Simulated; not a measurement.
# NaH/CaO: short-period superlattices, part 3 of 4

Wanted: band edges and complex bands along the stacking of NaH/CaO. The crystals are NaH rock salt(001) and CaO rock salt(001), on a common net of side 3.422 Å (+0.0 % and +0.2 % against typed lattice constants near PBE's). Layer spacings come from each crystal relaxed along the normal on that net, and the joins take the mean spacing. The stacks are then relaxed. The first steps treat the bulk crystals alone. LDA has lattice constants of its own, so the true strain differs.

LDA DFT, plane waves, PAW files (the session's first sound run).

So far, gap on path (eV): step 3 (band edges, strain -0.0001, crystal NaH rock salt(001)) 3.44; step 5 (the bulk crystal and its band edges, strain 0.002, crystal CaO rock salt(001)) 3.31.

## Step 7: Band edges of the superlattice, atomic layers of each crystal 2×4, k-mesh 8×8×2

The band edges of this cell are searched, off the mesh as well. The next step's energy window follows from its gap.

Contents of input.yaml:

```yaml
crystal:
  lattice:
    - [3.422, 0.0, 0.0]
    - [0.0, 3.422, 0.0]
    - [0.0, 0.0, 13.9155475695]
  atoms:
    - { symbol: H, position: [0.0, 0.0, 0.0017614923] }
    - { symbol: Na, position: [0.5, 0.5, -0.0006787607] }
    - { symbol: H, position: [0.5, 0.5, 0.1642370183] }
    - { symbol: Na, position: [0.0, 0.0, 0.1666772713] }
    - { symbol: O, position: [0.0, 0.0, 0.3343798094] }
    - { symbol: Ca, position: [0.5, 0.5, 0.3341875228] }
    - { symbol: O, position: [0.5, 0.5, 0.4991211823] }
    - { symbol: Ca, position: [0.0, 0.0, 0.4994551761] }
    - { symbol: O, position: [0.0, 0.0, 0.6668773283] }
    - { symbol: Ca, position: [0.5, 0.5, 0.6665433345] }
    - { symbol: O, position: [0.5, 0.5, 0.8316187012] }
    - { symbol: Ca, position: [0.0, 0.0, 0.8318109877] }
kpoints:
  mp_grid: { grid: [8, 8, 2] }
  band_path: { path: [VBM, CBM], npoints: 24 }
scf:
  occupations: { method: fixed }
  max_iter: 120
hamiltonian:
  xc: lda
output:
  eigenvalues: true
  write_potential: true
  write_density: true
  volumetric_format: npy
  elf: true
```

On the command line:

```sh
dft run input.yaml --threads 4 --pin off --max-ram 10240MiB --backend cpu --events-out ev --progress --plain --runs-dir out
```

Numbers of over 12 decimals in the logs are rounded to 6 here.

The program printed:

```text
[...]
Crystal: 12 atoms, lattice volume = 162.952 Å³
Basis set: ecut = 420 eV, 3195 PW (Γ)
Bands: 54, of which v1, the nominal top of the filled ones, is band 42 counted from 1 (41 counted from 0)
Symmetry: 16 space group operations
[...]
k-points: 30 of 128
[...]
SCF iter   1: F=—  HF=-12291.581447 eV  |F-HF|=—  |Δ(HF+E_count)|=         —  Δρ=1.52e-2  dr2=4.00e-1  ethr=1.77e-3  ⟨swp⟩=5.2  Hψ=6147  notcnv=0  defer=274
[...]
SCF iter   8: F=-12291.460987 eV  HF=-12291.460987 eV  |F-HF|=3.41e-8  |Δ(HF+E_count)|=   9.54e-8  Δρ=5.64e-6  dr2=5.22e-8  ethr=1.19e-10  ⟨swp⟩=12.7  Hψ=8611  notcnv=0
SCF 1 converged in 8 iterations: F = -12291.460987 eV  dr2 = 5.22e-8
[...]
SCF converged after 8 iterations
Free energy (F): -12291.460987 eV
[...]
Internal energy: -12291.460987 eV  (E = F + TS)
E sigma→0 (E₀):  -12291.460987 eV
Fermi energy:    5.373352 eV
[...]
--- Band table (eV; the first three rows and the last of 30) ---
  k-point 0: bands = [... 38 lower, 5.1219, 5.2076, 5.2076, 5.3734, 8.8024, 9.3886, 9.9544, 10.2860, ... 8 higher]
  k-point 1: bands = [... 38 lower, 5.1217, 5.1217, 5.2078, 5.2078, 8.8031, 9.3855, 10.2740, 10.2922, ... 8 higher]
  k-point 2: bands = [... 38 lower, 4.8616, 4.9704, 5.0425, 5.3302, 9.2303, 9.7734, 10.3441, 10.5835, ... 8 higher]
  k-point 29: bands = [... 38 lower, 4.7196, 4.7196, 5.2640, 5.2640, 9.0743, 9.0743, 9.5859, 9.5859, ... 8 higher]
```

Wall time 16 s (4 threads of Arm Neoverse V1, shared host); peak memory 0.59 GiB; 61 s of CPU time.

Numbers from this step:

```yaml
gap_on_the_k_mesh: 3.429 eV
gap_on_path: 3.429 eV, by band count; negative where bands overlap
```

Levels at VBM (eV): -3.31, -1.93, -1.62, -1.48, -0.94, -0.62, -0.62, -0.50, -0.50, -0.25, -0.25, -0.17, -0.17, 0.00, 3.43, 4.02, 4.58, 4.91, 5.72, 5.80, 5.82, 6.23, 6.23, 6.95, 7.05, 7.05.

Electrostatic potential energy in the ca plane at fractional y = 0.000, with atoms of H and Na and O and Ca within 0.2 Å of it. With pseudopotentials it is smooth inside the atoms' cores, unlike the true potential.

Values in eV, 5 rows by 16 columns, each cell a mean:
```
  1   7 -25  -7   5 -21   4 -22 -31   5 -17  -2  -9 -38  -4   6
 10   9   6   8  10   9   9   4   2   8   9   9   6   1   7  10
  9  10   9   9   9   9   9   8   8   9   9   9   9   8   9   9
 10   9   3   6  10   7   9  -1  -4   8   7   9   3  -7   5   9
 -7   6 -36 -14   2 -33   2 -29 -39   3 -28  -8 -13 -47  -7   2
```
Columns run along c (13.9 Å; values clipped at the 3rd and 97th percentile), rows up along a (3.4 Å). Atoms in or near the plane, at fractional coordinates: H at (0.00, 0.00), Na at (0.17, 0.00), O at (0.33, 0.00), Ca at (0.50, 0.00), O at (0.67, 0.00), Ca at (0.83, 0.00).

ELF in the ca plane at fractional y = 0.000, with atoms of H and Na and O and Ca within 0.2 Å of it. It is the smooth field of the valence electrons, not physical close to the nuclei.

Ten even steps from '0' (0.19 × 1e-1) to '9' (9.99 × 1e-1), each cell a mean:
```
998115454047757615888723876761588883289
997103541047787512687512788750268751189
874000000024555300122001455520012200047
110000000000111000000000011000000000001
000000000000000000000000000000000000000
431000000012332100000000233210000000024
996101210036776401465202577640146520169
998115553047878614888613777861488872289
998125234058637615878833853761687883289
```
Columns run along c (13.9 Å), rows up along a (3.4 Å). Atoms in or near the plane, at fractional coordinates: H at (0.00, 0.00), Na at (0.17, 0.00), O at (0.33, 0.00), Ca at (0.50, 0.00), O at (0.67, 0.00), Ca at (0.83, 0.00).

Valence density in the ca plane at fractional y = 0.000, with atoms of H and Na and O and Ca within 0.2 Å of it. It is the smooth field of the valence electrons, not physical close to the nuclei.

Ten steps, logarithmic in the rise over the least value, from '0' (0 e/Å³) to '9' (17 e/Å³), each cell a mean:
```
321017985124676324677522477632467752113
110002441012443212455311244321245531011
000000000001121100121100112110012100000
000000000000000000000000000000000000000
000000000000000000000000000000000000000
000000000000111000010000011000001000000
100001110001232101233201123210123310001
221015763113565213566421356521356641012
431027995125786324677532578632477752123
```
Columns run along c (13.9 Å), rows up along a (3.4 Å). Atoms in or near the plane, at fractional coordinates: H at (0.00, 0.00), Na at (0.17, 0.00), O at (0.33, 0.00), Ca at (0.50, 0.00), O at (0.67, 0.00), Ca at (0.83, 0.00).

The searched edges give 3.43 eV, as on the mesh.

## Step 8: Minibands and complex bands along the stacking, atomic layers of each crystal 2×4, k-mesh 8×8×2

This step: LDA DFT, plane waves, PAW files; complex bands by layer matching along the plane's normal.

The whole cell is now the period, so open channels are minibands and Im kz is the decay through the stack.

Edit input.yaml of step 7 so:

```diff
@@ -20,3 +20,2 @@
   mp_grid: { grid: [8, 8, 2] }
-  band_path: { path: [VBM, CBM], npoints: 24 }
 scf:
@@ -28,5 +27,6 @@
   eigenvalues: true
-  write_potential: true
-  write_density: true
-  volumetric_format: npy
-  elf: true
+  transmission:
+    leads: [[0, 0]]
+    kpoints: [[0.0, 0.0], [0.5, 0.0]]
+    e_range: [-1.5, 4.93]
+    de: 0.09
```

The program printed:

```text
[...]
Crystal: 12 atoms, lattice volume = 162.952 Å³
Basis set: ecut = 420 eV, 3195 PW (Γ)
Bands: 54, of which v1, the nominal top of the filled ones, is band 42 counted from 1 (41 counted from 0)
Symmetry: 16 space group operations
[...]
k-points: 30 of 128
[...]
SCF iter   1: F=—  HF=-12291.581447 eV  |F-HF|=—  |Δ(HF+E_count)|=         —  Δρ=1.52e-2  dr2=4.00e-1  ethr=1.77e-3  ⟨swp⟩=5.2  Hψ=6147  notcnv=0  defer=274
[...]
SCF iter   8: F=-12291.460987 eV  HF=-12291.460987 eV  |F-HF|=3.41e-8  |Δ(HF+E_count)|=   9.54e-8  Δρ=5.64e-6  dr2=5.22e-8  ethr=1.19e-10  ⟨swp⟩=12.7  Hψ=8611  notcnv=0
SCF 1 converged in 8 iterations: F = -12291.460987 eV  dr2 = 5.22e-8
[...]
transmission: 19 of 38 steps passed
transmission: 38 of 38 steps passed
SCF converged after 8 iterations
Free energy (F): -12291.460987 eV
[...]
Internal energy: -12291.460987 eV  (E = F + TS)
E sigma→0 (E₀):  -12291.460987 eV
Fermi energy:    5.373352 eV
[...]
--- Band table (eV; the first three rows and the last of 30) ---
  k-point 0: bands = [... 38 lower, 5.1219, 5.2076, 5.2076, 5.3734, 8.8024, 9.3886, 9.9544, 10.2860, ... 8 higher]
  k-point 1: bands = [... 38 lower, 5.1217, 5.1217, 5.2078, 5.2078, 8.8031, 9.3855, 10.2740, 10.2922, ... 8 higher]
  k-point 2: bands = [... 38 lower, 4.8616, 4.9704, 5.0425, 5.3302, 9.2303, 9.7734, 10.3441, 10.5835, ... 8 higher]
  k-point 29: bands = [... 38 lower, 4.7196, 4.7196, 5.2640, 5.2640, 9.0743, 9.0743, 9.5859, 9.5859, ... 8 higher]
--- Transmission ---
  basis      : 101 plane waves across, 19 finite elements along
  points     : 2, as listed
  energies   : 72 from -1.500000 to 4.890000 eV about the Fermi level, 0.090000 eV apart; the leads are filled to 1.714504 eV, and channels, transmission and decay are at 1.740000 eV
  crystal 0  : Ca4O4Na2H2, at the sites [0, 0], period 13.9155 Å: whole cells are its period
    offset         : up to 0.0000 Å between an atom of the period and one for which it stands
    channels       : 0.000000e0 a spin
    conductance    : none, the energies end too early or step too widely for 300 K: set another output.transmission.e_range or a lower de, or, where they end at an eighth of basis.ecutwfc, a higher one
    slowest decay  : 0.3033 /Å at (0.0000, 0.0000)
```

Wall time 11 s (4 threads); peak memory 0.57 GiB.

This step gave:

* decay constant at the filling level, zone centre: 0.3033 Å⁻¹
* decay constant at the filling level, slowest listed point: 0.3033 Å⁻¹

Lower lead, k parallel (0, 0); values up to 1.295 1/Å, a degenerate pair printed once or twice; energies at which all values exceed this have no row. The Im kz of the slowest decaying states by energy, zero at the highest filled level on the SCF mesh:

```csv
energy (eV),decay 1 (Å⁻¹),decay 2 (Å⁻¹),decay 3 (Å⁻¹),decay 4 (Å⁻¹)
-1.500,0.252,1.24,-,-
-0.960,0.0338,0.547,1.11,-
-0.510,0.613,0.615,1.02,1.28
0.030,0.0556,0.659,0.873,1.14
0.480,0.200,0.682,1.10,1.15
1.020,0.265,0.699,1.07,1.09
1.470,0.293,0.707,1.00,1.04
2.010,0.309,0.712,0.906,0.996
2.460,0.310,0.713,0.809,0.961
3.000,0.297,0.653,0.709,0.915
3.540,0.266,0.424,0.701,0.863
3.990,0.219,0.248,0.691,0.814
4.530,0.0721,0.390,0.677,0.746
```

Lower lead, k parallel (0.5, 0); values up to 1.295 1/Å, a degenerate pair printed once or twice; energies at which all values exceed this have no row. The Im kz of the slowest decaying states by energy, zero at the highest filled level on the SCF mesh:

```csv
energy (eV),decay 1 (Å⁻¹),decay 2 (Å⁻¹),decay 3 (Å⁻¹),decay 4 (Å⁻¹)
-1.500,0.341,0.341,0.851,0.963
-0.960,0.0631,0.956,0.992,0.992
-0.510,0.287,0.996,1.11,-
0.030,0.387,1.01,1.17,-
0.480,0.426,1.02,1.19,-
1.020,0.449,1.01,1.21,-
1.470,0.456,0.998,1.22,-
2.010,0.453,0.979,1.22,-
2.460,0.440,0.959,1.22,-
3.000,0.414,0.930,1.23,-
3.540,0.367,0.898,1.26,-
3.990,0.296,0.867,-,-
4.530,0.213,0.827,1.20,-
```

At the listed wavevectors the last open channel is at -0.06 eV and the next at +4.35 eV on the grid, wider than the gap, since narrow bands can fall between grid energies. At +1.74 eV, the grid energy nearest the filling level (the middle of the gap on the SCF mesh), the slowest state at the listed wavevectors decays with κ = 0.303 Å⁻¹, its amplitude falling by e over 3.3 Å.

## Step 9: Relaxing the interfaces, stack NaH 2 / CaO 2, atomic layers of each crystal 2×2

This step: LDA DFT, plane waves, PAW files.

System of this step: NaH (2) / CaO (2). The cell holds 8 atoms: 2 H, 2 Na, 2 O and 2 Ca. Cell: a = 3.422 Å, b = 3.422 Å, c = 9.268 Å, α = 90.0°, β = 90.0°, γ = 90.0°. Regions: 0: NaH, 4 atoms (2 H and 2 Na); 1: CaO, 4 atoms (2 O and 2 Ca). The structure's axis is c.

The stack is relaxed at a fixed cell, since the spacings at the joins were only estimated. The total length stays as laid.

Contents of input.yaml:

```yaml
crystal:
  lattice:
    - [3.422, 0.0, 0.0]
    - [0.0, 3.422, 0.0]
    - [0.0, 0.0, 9.2677339548]
  atoms:
    - { symbol: H, position: [0.0, 0.0, 0.0] }
    - { symbol: Na, position: [0.5, 0.5, 0.0] }
    - { symbol: H, position: [0.5, 0.5, 0.2492475703] }
    - { symbol: Na, position: [0.0, 0.0, 0.2492475703] }
    - { symbol: O, position: [0.0, 0.0, 0.4992475703] }
    - { symbol: Ca, position: [0.5, 0.5, 0.4992475703] }
    - { symbol: O, position: [0.5, 0.5, 0.75] }
    - { symbol: Ca, position: [0.0, 0.0, 0.75] }
kpoints:
  mp_grid: { grid: [8, 8, 4] }
scf:
  occupations: { method: fixed }
  max_iter: 120
hamiltonian:
  xc: lda
output:
  eigenvalues: false
  forces: true
relax:
  f_tol: 0.02
  max_steps: 40
```

The program printed:

```text
[...]
Crystal: 8 atoms, lattice volume = 108.526 Å³
Basis set: ecut = 420 eV, 2147 PW (Γ)
Bands: 34, of which v1, the nominal top of the filled ones, is band 26 counted from 1 (25 counted from 0)
Symmetry: 16 space group operations
[...]
k-points: 45 of 256
[...]
SCF iter   1: F=—  HF=-7628.309275 eV  |F-HF|=—  |Δ(HF+E_count)|=         —  Δρ=1.43e-2  dr2=2.03e-1  ethr=1.77e-3  ⟨swp⟩=4.4  Hψ=6161  notcnv=0  defer=223
[...]
SCF iter   6: F=-7628.239781 eV  HF=-7628.239781 eV  |F-HF|=7.37e-8  |Δ(HF+E_count)|=   1.80e-6  Δρ=1.75e-5  dr2=2.76e-7  ethr=1.92e-8  ⟨swp⟩=4.0  Hψ=4613  notcnv=0
SCF 1 converged in 6 iterations: F = -7628.239781 eV  dr2 = 2.76e-7
[...]
relax step   1: F+E_penalty+E_count = -7628.23978103 eV  Δ(F+E_penalty+E_count) = +0.000e0 eV  max|allowed force component| = 2.664e-1 eV/Å  Δτ_max = 0.0000 Å  (6 SCF iters, dr2 threshold 1.00e-5 eV, accepted)
[...]
SCF iter   5: F=-7628.229897 eV  HF=-7628.229897 eV  |F-HF|=4.99e-7  |Δ(HF+E_count)|=   8.14e-6  Δρ=4.34e-5  dr2=1.98e-6  ethr=8.53e-9  ⟨swp⟩=4.0  Hψ=4754  notcnv=0
SCF 2 converged in 5 iterations: F = -7628.229897 eV  dr2 = 1.98e-6
relax step   2: F+E_penalty+E_count = -7628.22989665 eV  Δ(F+E_penalty+E_count) = +9.884e-3 eV  max|allowed force component| = 2.869e-1 eV/Å  Δτ_max = 0.1039 Å  (5 SCF iters, dr2 threshold 4.44e-6 eV, rejected (line search))
SCF iter   1: F=—  HF=-7628.260389 eV  |F-HF|=—  |Δ(HF+E_count)|=         —  Δρ=3.46e-3  dr2=2.21e-2  ethr=4.40e-4  ⟨swp⟩=3.7  Hψ=2698  notcnv=0  defer=86
[...]
SCF iter   5: F=-7628.253378 eV  HF=-7628.253378 eV  |F-HF|=1.51e-9  |Δ(HF+E_count)|=   3.59e-8  Δρ=8.82e-6  dr2=9.06e-8  ethr=1.92e-10  ⟨swp⟩=3.0  Hψ=5581  notcnv=0
SCF 3 converged in 5 iterations: F = -7628.253378 eV  dr2 = 9.06e-8
relax step   3: F+E_penalty+E_count = -7628.25337841 eV  Δ(F+E_penalty+E_count) = -1.360e-2 eV  max|allowed force component| = 1.415e-1 eV/Å  Δτ_max = 0.0283 Å  (5 SCF iters, accepted)
[...]
relax step   4: F+E_penalty+E_count = -7628.25517301 eV  Δ(F+E_penalty+E_count) = -1.795e-3 eV  max|allowed force component| = 3.772e-2 eV/Å  Δτ_max = 0.0150 Å  (5 SCF iters, dr2 threshold 1.25e-6 eV, accepted)
SCF iter   1: F=—  HF=-7628.255573 eV  |F-HF|=—  |Δ(HF+E_count)|=         —  Δρ=4.82e-4  dr2=3.65e-4  ethr=5.79e-6  ⟨swp⟩=4.6  Hψ=2754  notcnv=0  defer=135
[...]
SCF iter   5: F=-7628.255458 eV  HF=-7628.255458 eV  |F-HF|=2.19e-8  |Δ(HF+E_count)|=   1.97e-7  Δρ=5.47e-6  dr2=5.26e-8  ethr=1.92e-10  ⟨swp⟩=4.0  Hψ=4905  notcnv=0
SCF 5 converged in 5 iterations: F = -7628.255458 eV  dr2 = 5.26e-8
relax step   5: F+E_penalty+E_count = -7628.25545780 eV  Δ(F+E_penalty+E_count) = -2.848e-4 eV  max|allowed force component| = 1.684e-3 eV/Å  Δτ_max = 0.0047 Å  (5 SCF iters, accepted)
SCF converged after 5 iterations
Free energy (F): -7628.255458 eV
[...]
Internal energy: -7628.255458 eV  (E = F + TS)
E sigma→0 (E₀):  -7628.255458 eV
Fermi energy:    4.240155 eV
[...]
--- Forces (eV/Å), atoms counted from 1 ---
  atom   1  H      0.00000000     0.00000000    -0.00168434
  atom   2  Na    -0.00000000     0.00000000    -0.00107988
  atom   3  H     -0.00000000     0.00000000     0.00168434
  atom   4  Na     0.00000000     0.00000000     0.00107988
  atom   5  O      0.00000000     0.00000000     0.00127572
  atom   6  Ca     0.00000000     0.00000000    -0.00003985
  atom   7  O      0.00000000     0.00000000    -0.00127572
  atom   8  Ca     0.00000000     0.00000000     0.00003985
  max |Σ_I F_I| component: 5.42e-20 eV/Å
--- Relaxed structure (5 steps of the walk, 4 accepted, 0 SCFs on fresh bases) ---
  F+E_penalty+E_count = -7628.25545780 eV   max|allowed force component| = 1.684e-3 eV/Å
  atoms:
    - { symbol: H, position: [0, 0, 0.00294783] }
    - { symbol: Na, position: [0.500000, 0.500000, -0.0010784] }
    - { symbol: H, position: [0.500000, 0.500000, 0.246300] }
    - { symbol: Na, position: [0, 0, 0.250326] }
    - { symbol: O, position: [0, 0, 0.502409] }
    - { symbol: Ca, position: [0.500000, 0.500000, 0.501719] }
    - { symbol: O, position: [0.500000, 0.500000, 0.746839] }
    - { symbol: Ca, position: [0, 0, 0.747528] }
[...]
```

The job ended after 6.7 s (4 threads; peak memory 0.46 GiB).

Relaxation path:

```csv
step,energy less that of the first step (eV),largest force component (eV/Å)
1,0.0000,0.2664
2,0.0099,0.2869
3,-0.0136,0.1415
4,-0.0154,0.0377
5,-0.0157,0.0017
```

Relaxation step 2 was tried and not accepted.

The run keeps the 16 symmetry operations that it works with, so distortions that break them were not tested.

The atoms that moved most (Å):

```csv
atom,dx,dy,dz,length
O7,0.000,0.000,-0.029,0.029
O5,0.000,0.000,0.029,0.029
H1,0.000,0.000,0.027,0.027
H3,0.000,0.000,-0.027,0.027
Ca8,0.000,0.000,-0.023,0.023
Ca6,0.000,0.000,0.023,0.023
Na4,0.000,0.000,0.010,0.010
Na2,0.000,0.000,-0.010,0.010
```

The relaxed structure:

```cif
data_structure
_symmetry_space_group_name_H-M 'P 1'
_symmetry_Int_Tables_number 1
_cell_length_a 3.4220
_cell_length_b 3.4220
_cell_length_c 9.2677
_cell_angle_alpha 90.000
_cell_angle_beta 90.000
_cell_angle_gamma 90.000
_cell_volume 108.53
loop_
_atom_site_label
_atom_site_type_symbol
_atom_site_fract_x
_atom_site_fract_y
_atom_site_fract_z
_atom_site_occupancy
H1 H 0.00000 0.00000 0.00295 1
Na2 Na 0.50000 0.50000 0.99892 1
H3 H 0.50000 0.50000 0.24630 1
Na4 Na 0.00000 0.00000 0.25033 1
O5 O 0.00000 0.00000 0.50241 1
Ca6 Ca 0.50000 0.50000 0.50172 1
O7 O 0.50000 0.50000 0.74684 1
Ca8 Ca 0.00000 0.00000 0.74753 1
```

Numbers from this step:

| Quantity | Value |
| --- | --- |
| free energy | -7628.2555 eV |
| Fermi energy | 4.240 eV |

The largest force component on a free atom ends at 0.0017 eV/Å.

## Step 10: Band edges of the superlattice, atomic layers of each crystal 2×2, k-mesh 8×8×4

Another period, with its own band edges.

Contents of input.yaml:

```yaml
crystal:
  lattice:
    - [3.422, 0.0, 0.0]
    - [0.0, 3.422, 0.0]
    - [0.0, 0.0, 9.2677339548]
  atoms:
    - { symbol: H, position: [0.0, 0.0, 0.0029478306] }
    - { symbol: Na, position: [0.5, 0.5, -0.001078405] }
    - { symbol: H, position: [0.5, 0.5, 0.2462997397] }
    - { symbol: Na, position: [0.0, 0.0, 0.2503259753] }
    - { symbol: O, position: [0.0, 0.0, 0.5024086799] }
    - { symbol: Ca, position: [0.5, 0.5, 0.501719339] }
    - { symbol: O, position: [0.5, 0.5, 0.7468388904] }
    - { symbol: Ca, position: [0.0, 0.0, 0.7475282313] }
kpoints:
  mp_grid: { grid: [8, 8, 4] }
  band_path: { path: [VBM, CBM], npoints: 24 }
scf:
  occupations: { method: fixed }
  max_iter: 120
hamiltonian:
  xc: lda
output:
  eigenvalues: true
  write_potential: true
  write_density: true
  volumetric_format: npy
```

The program printed:

```text
[...]
Crystal: 8 atoms, lattice volume = 108.526 Å³
Basis set: ecut = 420 eV, 2147 PW (Γ)
Bands: 34, of which v1, the nominal top of the filled ones, is band 26 counted from 1 (25 counted from 0)
Symmetry: 16 space group operations
[...]
k-points: 45 of 256
[...]
SCF iter   1: F=—  HF=-7628.324723 eV  |F-HF|=—  |Δ(HF+E_count)|=         —  Δρ=1.44e-2  dr2=2.04e-1  ethr=1.77e-3  ⟨swp⟩=4.4  Hψ=6169  notcnv=0  defer=220
[...]
SCF iter   7: F=-7628.255458 eV  HF=-7628.255458 eV  |F-HF|=1.40e-8  |Δ(HF+E_count)|=   8.43e-8  Δρ=4.22e-6  dr2=1.87e-8  ethr=1.92e-10  ⟨swp⟩=10.5  Hψ=7198  notcnv=0
SCF 1 converged in 7 iterations: F = -7628.255458 eV  dr2 = 1.87e-8
[...]
SCF converged after 7 iterations
Free energy (F): -7628.255458 eV
[...]
Internal energy: -7628.255458 eV  (E = F + TS)
E sigma→0 (E₀):  -7628.255458 eV
Fermi energy:    4.240109 eV
[...]
--- Band table (eV; the first three rows and the last of 45) ---
  k-point 0: bands = [... 22 lower, 3.8229, 4.0556, 4.0556, 4.2401, 8.0058, 8.8670, 9.5039, 10.5079, ... 4 higher]
  k-point 1: bands = [... 22 lower, 3.8232, 3.9907, 4.0559, 4.0559, 8.0076, 9.1554, 9.4981, 10.3349, ... 4 higher]
  k-point 2: bands = [... 22 lower, 3.8230, 3.8230, 4.0558, 4.0558, 8.0094, 9.4923, 9.6151, 9.9995, ... 4 higher]
  k-point 44: bands = [... 22 lower, 3.4798, 3.4798, 4.1520, 4.1520, 8.2471, 8.2471, 8.9508, 8.9508, ... 4 higher]
```

The job ended after 6.2 s (4 threads; peak memory 0.44 GiB).

This step gave:

* gap on the k-mesh: 3.733 eV
* gap on path: 3.733 eV, by band count; negative where bands overlap
* edge places on path: 0, 1.298 1/A along the path

The electronic bands at the labelled points (eV, zero at the Fermi level (highest filled level under fixed occupations); v1 is the highest filled band, c1 the lowest empty one):

```csv
point,v4,v3,v2,v1,c1,c2,c3,c4
VBM,-0.42,-0.18,-0.18,0.00,3.77,4.63,5.26,6.27
halfway,-1.06,-1.02,-0.60,-0.11,4.86,5.92,6.05,6.15
CBM,-0.76,-0.76,-0.18,-0.18,3.73,3.73,5.87,5.87
```

The searched edges give 3.73 eV, as on the mesh.

For the gap on path, step 7 gave 3.43 eV; this run, with 8 atoms and atomic layers of each crystal 2×2, gives 3.73 eV.

(Part 3 of 4 ends here.)

[Logs are printed without paths, hosts, clocks, repeated set-up lines and the standing remarks that a program may print on its own settings, such as how far it seeks lower states.]

[Hosts, paths, dates, database ids (printed as entryN), source tags and the programs' standing remarks are cut or masked in the printed files.]
